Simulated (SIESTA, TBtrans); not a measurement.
# 17 atomic layers of InAs(001), As-terminated, between W(100) leads (relaxed at zero bias, lead layers held): electron transport

Which level of theory is enough for the transmission of 17 atomic layers of InAs(001), As-terminated, between W(100) leads (relaxed at zero bias, lead layers held)? The current runs along the third cell vector; the first and last atoms are layers of the leads.

Calculated with SIESTA 5.4.2 and TBtrans 5.4.2; PBE, numerical atomic orbitals (DZP), PseudoDojo norm-conserving files converted to PSML; other levels are named step by step, in the first sound run; inputs show where later runs differ.

## (1) Starting point

The cell holds 43 atoms: 26 W, 9 As and 8 In. Its edges and angles: a = 4.497 Å, b = 4.497 Å, c = 46.859 Å, α = 90.0°, β = 90.0°, γ = 90.0°. Regions: left electrode layer, 8 atoms (8 W); scattering region, 27 atoms (10 W, 9 As and 8 In); right electrode layer, 8 atoms (8 W). The structure's axis is c.

## (2) Relaxing the channel

Contact distances set the coupling to the leads, so they are relaxed before any transport step; the lead layers are held so that they stay copies of the electrode cell.

Input file RELAX.fdf:

```
SystemLabel RELAX
NumberOfAtoms 43
NumberOfSpecies 3
%block ChemicalSpeciesLabel
  1 74 W
  2 33 As
  3 49 In
%endblock ChemicalSpeciesLabel
LatticeConstant 1.0 Ang
%block LatticeVectors
  4.497199 0.000000 0.000000
  0.000000 4.497199 0.000000
  0.000000 0.000000 46.858923
%endblock LatticeVectors
AtomicCoordinatesFormat Ang
%block AtomicCoordinatesAndAtomicSpecies
  0.000000 0.000000 0.795000 1
  2.248600 2.248600 0.795000 1
  2.248600 0.000000 2.385000 1
  0.000000 2.248600 2.385000 1
  0.000000 0.000000 3.975000 1
  2.248600 2.248600 3.975000 1
  2.248600 0.000000 5.565000 1
  0.000000 2.248600 5.565000 1
  0.000000 0.000000 7.155000 1
  2.248600 2.248600 7.155000 1
  2.248600 0.000000 8.745000 1
  0.000000 2.248600 8.745000 1
  0.000000 0.000000 10.560461 2
  2.248600 0.000000 12.069711 3
  2.248600 2.248600 13.578961 2
  0.000000 2.248600 15.088211 3
  0.000000 0.000000 16.597461 2
  2.248600 0.000000 18.106711 3
  2.248600 2.248600 19.615961 2
  0.000000 2.248600 21.125211 3
  0.000000 0.000000 22.634461 2
  2.248600 0.000000 24.143711 3
  2.248600 2.248600 25.652961 2
  0.000000 2.248600 27.162211 3
  0.000000 0.000000 28.671461 2
  2.248600 0.000000 30.180711 3
  2.248600 2.248600 31.689961 2
  0.000000 2.248600 33.199211 3
  0.000000 0.000000 34.708461 2
  2.248600 0.000000 36.523923 1
  0.000000 2.248600 36.523923 1
  0.000000 0.000000 38.113923 1
  2.248600 2.248600 38.113923 1
  2.248600 0.000000 39.703923 1
  0.000000 2.248600 39.703923 1
  0.000000 0.000000 41.293923 1
  2.248600 2.248600 41.293923 1
  2.248600 0.000000 42.883923 1
  0.000000 2.248600 42.883923 1
  0.000000 0.000000 44.473923 1
  2.248600 2.248600 44.473923 1
  2.248600 0.000000 46.063923 1
  0.000000 2.248600 46.063923 1
%endblock AtomicCoordinatesAndAtomicSpecies
XC.Functional GGA
XC.Authors PBE
PAO.BasisSize DZP
PAO.EnergyShift 0.01 Ry
PAO.SplitNorm 0.15
Mesh.Cutoff 200 Ry
ElectronicTemperature 1200 K
Spin non-polarized
MaxSCFIterations 100
SCF.MustConverge false
SCF.DM.Tolerance 0.001
SCF.H.Tolerance 0.01 eV
SCF.Mixer.Method Pulay
SCF.Mixer.Weight 0.1
SCF.Mixer.History 8
WriteMullikenPop 1
%block kgrid.MonkhorstPack
  3 0 0 0.0
  0 3 0 0.0
  0 0 1 0.0
%endblock kgrid.MonkhorstPack
MD.TypeOfRun Broyden
MD.Steps 14
MD.MaxForceTol 0.1 eV/Ang
MD.MaxDispl 0.15 Ang
Geometry.Must.Converge false
WriteForces true
WriteMDXmol true
%block Geometry.Constraints
  atom [1 -- 8]
  atom [36 -- 43]
%endblock Geometry.Constraints
```

On the command line:

```sh
> OMP_NUM_THREADS=1 mpirun -n 4 siesta RELAX.fdf > relax.out
```

Output:

```text
[set-up: chosen lines alone; mixer, timer, moment and ruler lines and repeats of a warning are left out throughout]
                           *  WELCOME TO SIESTA  *
reinit: Reading from file RELAX.fdf
reinit: System Label: RELAX
Semicore shell(s) with  8 electrons included in the valence for W
Semicore shell(s) with 10 electrons included in the valence for As
Semicore shell(s) with 10 electrons included in the valence for In
%block PAO.Basis                 # Define Basis set
# WARNING: This information might be incomplete!
W                     5                    # Species label, number of l-shells
 n=5   0   1                         # n, l, Nzeta
   2.777
   1.000
 n=6   0   2                         # n, l, Nzeta
   6.681      4.937
   1.000      1.000
 n=5   1   1                         # n, l, Nzeta
   3.293
   1.000
 n=6   1   1                         # n, l, Nzeta
   6.681
   1.000
 n=5   2   2                         # n, l, Nzeta
   5.647      3.913
   1.000      1.000
As                    4                    # Species label, number of l-shells
 n=4   0   2                         # n, l, Nzeta
   4.878      3.442
   1.000      1.000
 n=4   1   2                         # n, l, Nzeta
   6.330      4.543
   1.000      1.000
 n=3   2   1                         # n, l, Nzeta
   2.547
   1.000
 n=4   2   1                         # n, l, Nzeta
   6.330
   1.000
In                    4                    # Species label, number of l-shells
 n=5   0   2                         # n, l, Nzeta
   6.130      4.466
   1.000      1.000
 n=5   1   2                         # n, l, Nzeta
   8.345      6.217
   1.000      1.000
 n=4   2   1                         # n, l, Nzeta
   3.597
   1.000
 n=5   2   1                         # n, l, Nzeta
   8.345
   1.000
%endblock PAO.Basis
siesta: System type = bulk
initatomlists: Number of atoms, orbitals, and projectors:     43   800  1138
redata: Spin configuration                          = none
redata: Mesh Cutoff                                 =   200.0000 Ry
redata: Max. number of SCF Iter                     =      100
Total number of electrons:   603.000000
siesta: k-grid: Number of k-points = 5
  [ 1 -- 8 ]
  [ 36 -- 43 ]
                        Begin Broyden opt. move =      0
Attempting to read DM from file... Failed...
InitMesh: MESH = 40 x 40 x 400 = 640000
InitMesh: Mesh cutoff (required, used) =   200.000   201.390 Ry
[...]
iscf     Eharris(eV)        E_KS(eV)     FreeEng(eV)     dDmax    Ef(eV) dHmax(eV)
   scf:    1   -93319.063024   -93823.599240   -93824.363101  1.158363 -2.475252101.480039
   scf:    2   176412.862909    -6576.997363    -6577.845001  3.486125 -6.632387**********
   scf:    3   -85006.035545   -93717.992389   -93718.518667  3.578076 -2.999061132.894404
   scf:    4   -94147.368538   -94009.693173   -94010.236944  0.195754 -2.845213 52.330032
   scf:    5   -94056.849010   -94036.502725   -94037.108712  0.085236 -2.887352 34.803747
   scf:    6   -94033.381917   -94051.082430   -94051.775124  0.150326 -3.136128 26.772104
   scf:    7   -94053.301961   -94057.323839   -94058.041642  0.049693 -3.197545 12.197294
   scf:    8   -94064.928172   -94062.987925   -94063.655106  0.048817 -3.332821  3.203377
   scf:    9   -94063.341522   -94063.629995   -94064.293155  0.049853 -3.469826  4.294812
   scf:   10   -94062.771440   -94063.612378   -94064.305335  0.031529 -3.484956  4.992816
   scf:   11   -94064.087638   -94064.073960   -94064.757605  0.019272 -3.430638  1.144945
   scf:   12   -94064.195169   -94064.169651   -94064.849359  0.013940 -3.463987  0.568271
[... 115 or more further cycles, with the geometry moves between them ...]
   scf:    1   -94061.017739   -94064.202632   -94064.747311  0.032485 -3.334941  7.690059
   scf:    2    96817.638112   -30536.097389   -30537.077915  2.724101 -6.660467**********
   scf:    3   -93317.254068   -94053.999975   -94054.528075  2.722202 -3.391420 23.146011
   scf:    4   -94060.298925   -94063.217513   -94063.745302  0.042274 -3.372004 11.448369
   scf:    5   -94065.629864   -94065.157723   -94065.699089  0.014562 -3.359776  4.512950
   scf:    6   -94065.208900   -94065.189290   -94065.730933  0.002519 -3.365846  4.331422
   scf:    7   -94065.472774   -94065.342262   -94065.885219  0.001980 -3.371253  3.242324
   scf:    8   -94065.365060   -94065.353749   -94065.896785  0.000216 -3.371981  3.158048
   scf:    9   -94065.551757   -94065.464177   -94066.008367  0.002070 -3.380069  2.067210
   scf:   10   -94065.573934   -94065.539105   -94066.084838  0.002610 -3.391349  0.623615
   scf:   11   -94065.546196   -94065.546276   -94066.092669  0.001034 -3.396461  0.022554
   scf:   12   -94065.546257   -94065.546273   -94066.092683  0.000081 -3.396893  0.005526
SCF Convergence by DM+H criterion
max |DM_out - DM_in|         :     0.0000808288
max |H_out - H_in|      (eV) :     0.0055256907
SCF cycle converged after 12 iterations
[...]
siesta: E_KS(eV) =           -94065.5463
[...]
Max    0.093815    constrained
[...]
outcoor: Relaxed atomic coordinates (Ang):
[...]
siesta: Final energy (eV):
siesta:  Band Struct. =  -17103.498739
siesta:       Kinetic =   42129.429381
siesta:       Hartree =  185123.191986
siesta:         Edftu =       0.000000
siesta:       Eso     =       0.000000
siesta:    Ext. field =       0.000000
siesta:         Exch. =  -20540.161864
siesta:         Corr. =   -1349.113260
siesta:     Bulk bias =       0.000000
siesta:   Exch.-corr. =  -21889.275124
siesta:  Ion-electron = -414979.076384
siesta:       Ion-ion =  115550.183868
siesta:       Ekinion =       0.000000
siesta: D3 dispersion =       0.000000
siesta:         Total =  -94065.546273
siesta:         Fermi =      -3.396893
[...]
WARNING: BASIS_ENTHALPY and BASIS_HARRIS_ENTHALPY files are deprecated. They will be removed in future releases.
[...]
Job completed
Job completed
```

Elapsed: 14 min, on 4 MPI ranks of Arm Neoverse V1, shared host; peak memory 1.3 GiB.

Step by step:

| step | energy less that of the first step (eV) |
| --- | --- |
| 1 | 0.0000 |
| 2 | -0.2521 |
| 3 | -0.8909 |
| 4 | -1.1898 |
| 5 | -1.2316 |
| 6 | -1.3101 |
| 7 | -1.3292 |
| 8 | -1.3457 |
| 9 | -1.3483 |

The atoms that moved most (Å):

```csv
atom,dx,dy,dz,length
As13,0.000,0.000,-0.460,0.460
As29,0.000,0.000,0.454,0.454
W12,0.000,0.000,-0.070,0.070
W30,0.000,0.000,0.070,0.070
W33,0.000,0.000,-0.060,0.060
W10,0.000,0.000,0.059,0.059
In14,0.000,0.000,-0.046,0.046
In28,0.000,0.000,0.041,0.041
```

Numbers from this step:

```
free energy                            : -94066.0927 eV
Fermi energy                           : -3.397 eV
orbitals                               : 800
largest force component on a free atom : 0.09381 eV/Å
geometry steps                         : 10
```

The path lists 9 of the run's 10 geometries; the energy of the last one is missing from the table. From the first geometry to the last the energy changes by -1.35 eV.

## (3) Bulk run of the lead

This step: PBE, numerical atomic orbitals (DZP), PseudoDojo norm-conserving files converted to PSML; periodic bulk run (SIESTA 5.4.2).

System of this step: principal layer of the lead. The cell holds 8 atoms: 8 W. Its edges and angles: a = 4.497 Å, b = 4.497 Å, c = 6.360 Å, α = 90.0°, β = 90.0°, γ = 90.0°. The structure's axis is c.

The half-infinite leads enter through self-energies, which come from the Hamiltonian of one bulk principal layer. This run also gives the lead's Fermi level, to which the junction is matched.

Input file ELEC.fdf:

```
SystemLabel ELEC
NumberOfAtoms 8
NumberOfSpecies 3
%block ChemicalSpeciesLabel
  1 74 W
  2 33 As
  3 49 In
%endblock ChemicalSpeciesLabel
LatticeConstant 1.0 Ang
%block LatticeVectors
  4.497199 0.000000 0.000000
  0.000000 4.497199 0.000000
  0.000000 0.000000 6.360000
%endblock LatticeVectors
AtomicCoordinatesFormat Ang
%block AtomicCoordinatesAndAtomicSpecies
  0.000000 0.000000 0.795000 1
  2.248600 2.248600 0.795000 1
  2.248600 0.000000 2.385000 1
  0.000000 2.248600 2.385000 1
  0.000000 0.000000 3.975000 1
  2.248600 2.248600 3.975000 1
  2.248600 0.000000 5.565000 1
  0.000000 2.248600 5.565000 1
%endblock AtomicCoordinatesAndAtomicSpecies
XC.Functional GGA
XC.Authors PBE
PAO.BasisSize DZP
PAO.EnergyShift 0.01 Ry
PAO.SplitNorm 0.15
Mesh.Cutoff 300 Ry
ElectronicTemperature 300 K
Spin non-polarized
MaxSCFIterations 200
SCF.MustConverge true
SCF.DM.Tolerance 0.0001
SCF.H.Tolerance 0.001 eV
SCF.Mixer.Method Pulay
SCF.Mixer.Weight 0.05
SCF.Mixer.History 10
WriteMullikenPop 1
%block kgrid.MonkhorstPack
  6 0 0 0.0
  0 6 0 0.0
  0 0 16 0.0
%endblock kgrid.MonkhorstPack
Diag.ParallelOverK true
TS.HS.Save true
TS.DE.Save true
```

On the command line:

```sh
> OMP_NUM_THREADS=1 mpirun -n 4 siesta ELEC.fdf > periodic.lead.out
```

Output:

```text
[set-up: chosen lines alone; mixer, timer, moment and ruler lines and repeats of a warning are left out throughout]
                           *  WELCOME TO SIESTA  *
reinit: Reading from file ELEC.fdf
reinit: System Label: ELEC
Semicore shell(s) with  8 electrons included in the valence for W
Semicore shell(s) with 10 electrons included in the valence for As
Semicore shell(s) with 10 electrons included in the valence for In
%block PAO.Basis                 # Define Basis set
# WARNING: This information might be incomplete!
W                     5                    # Species label, number of l-shells
 n=5   0   1                         # n, l, Nzeta
   2.777
   1.000
 n=6   0   2                         # n, l, Nzeta
   6.681      4.937
   1.000      1.000
 n=5   1   1                         # n, l, Nzeta
   3.293
   1.000
 n=6   1   1                         # n, l, Nzeta
   6.681
   1.000
 n=5   2   2                         # n, l, Nzeta
   5.647      3.913
   1.000      1.000
As                    4                    # Species label, number of l-shells
 n=4   0   2                         # n, l, Nzeta
   4.878      3.442
   1.000      1.000
 n=4   1   2                         # n, l, Nzeta
   6.330      4.543
   1.000      1.000
 n=3   2   1                         # n, l, Nzeta
   2.547
   1.000
 n=4   2   1                         # n, l, Nzeta
   6.330
   1.000
In                    4                    # Species label, number of l-shells
 n=5   0   2                         # n, l, Nzeta
   6.130      4.466
   1.000      1.000
 n=5   1   2                         # n, l, Nzeta
   8.345      6.217
   1.000      1.000
 n=4   2   1                         # n, l, Nzeta
   3.597
   1.000
 n=5   2   1                         # n, l, Nzeta
   8.345
   1.000
%endblock PAO.Basis
siesta: System type = bulk
initatomlists: Number of atoms, orbitals, and projectors:      8   152   256
redata: Spin configuration                          = none
redata: Mesh Cutoff                                 =   300.0000 Ry
redata: Max. number of SCF Iter                     =      200
Total number of electrons:   112.000000
siesta: k-grid: Number of k-points = 312
Attempting to read DM from file... Failed...
InitMesh: MESH = 48 x 48 x 72 = 165888
InitMesh: Mesh cutoff (required, used) =   300.000   314.848 Ry
[...]
iscf     Eharris(eV)        E_KS(eV)     FreeEng(eV)     dDmax    Ef(eV) dHmax(eV)
   scf:    1   -16476.007935   -16500.896190   -16500.900417  1.044238 -1.955937  5.315237
   scf:    2   -16502.315312   -16501.611034   -16501.615949  0.023557 -2.026431  4.903682
   scf:    3   -16508.234701   -16505.693063   -16505.698401  0.251295 -2.965513  0.025599
   scf:    4   -16505.693938   -16505.694057   -16505.699251  0.006399 -2.942671  0.096520
   scf:    5   -16505.695919   -16505.695063   -16505.700224  0.009257 -2.963990  0.009950
   scf:    6   -16505.695061   -16505.695062   -16505.700224  0.000090 -2.963917  0.010441
   scf:    7   -16505.695079   -16505.695072   -16505.700236  0.000881 -2.967606  0.000272
mix: Pulay -- inversion failed, > SVD [rank/size] 3 / 6
   scf:    8   -16505.695073   -16505.695073   -16505.700236  0.000011 -2.967560  0.000140
SCF Convergence by DM+H criterion
max |DM_out - DM_in|         :     0.0000114353
max |H_out - H_in|      (eV) :     0.0001398775
SCF cycle converged after 8 iterations
[...]
siesta: E_KS(eV) =           -16505.6951
[...]
Max    0.000010    constrained
[...]
siesta: Final energy (eV):
siesta:  Band Struct. =   -3528.799060
siesta:       Kinetic =    4407.123558
siesta:       Hartree =    1755.993814
siesta:         Edftu =       0.000000
siesta:       Eso     =       0.000000
siesta:    Ext. field =       0.000000
siesta:         Exch. =   -3359.629701
siesta:         Corr. =    -244.122887
siesta:     Bulk bias =       0.000000
siesta:   Exch.-corr. =   -3603.752589
siesta:  Ion-electron =   -8968.692188
siesta:       Ion-ion =  -10096.367668
siesta:       Ekinion =       0.000000
siesta: D3 dispersion =       0.000000
siesta:         Total =  -16505.695073
siesta:         Fermi =      -2.967560
[...]
WARNING: BASIS_ENTHALPY and BASIS_HARRIS_ENTHALPY files are deprecated. They will be removed in future releases.
[...]
Mulliken Atomic Populations:
Atom #   charge [q] valence [e]  Species
     1     0.000002   13.999998  W
     2    -0.000002   14.000002  W
     3     0.000000   14.000000  W
     4     0.000000   14.000000  W
     5     0.000002   13.999998  W
     6    -0.000002   14.000002  W
     7     0.000000   14.000000  W
     8     0.000000   14.000000  W
--------------------
 Total     0.000000
[...]
Job completed
Job completed
```

Run time: 25 s. Hardware: 4 MPI ranks; peak memory 0.88 GiB.

This step gave:

| Quantity | Value |
| --- | --- |
| free energy | -16505.7002 eV |
| Fermi energy | -2.968 eV |
| orbitals | 152 |
| largest coupling past the next principal layer | 0 eV |

SIESTA lists orbital radii in bohr. The longest on the lead's atoms, 6.68 bohr, is 3.54 Å, so two such orbitals overlap up to 7.07 Å; the nearest atoms of layers two apart are 8.26 Å apart. The projectors of the pseudopotentials let the Hamiltonian reach a little farther than the overlap.

The open system couples each principal layer to its neighbours alone. The stored Hamiltonian has no element past the next layer.

(Part 1 of 3 ends here.)

[Logs are printed without paths, hosts, clocks, repeated set-up lines and the standing remarks that a program may print on its own settings, such as how far it seeks lower states.]

[Hosts, paths, dates, database ids (printed as entryN), source tags and the programs' standing remarks are cut or masked in the printed files.]

[The hand estimate by Mott's formula is printed only where it lies within 25 % of the full integral.]
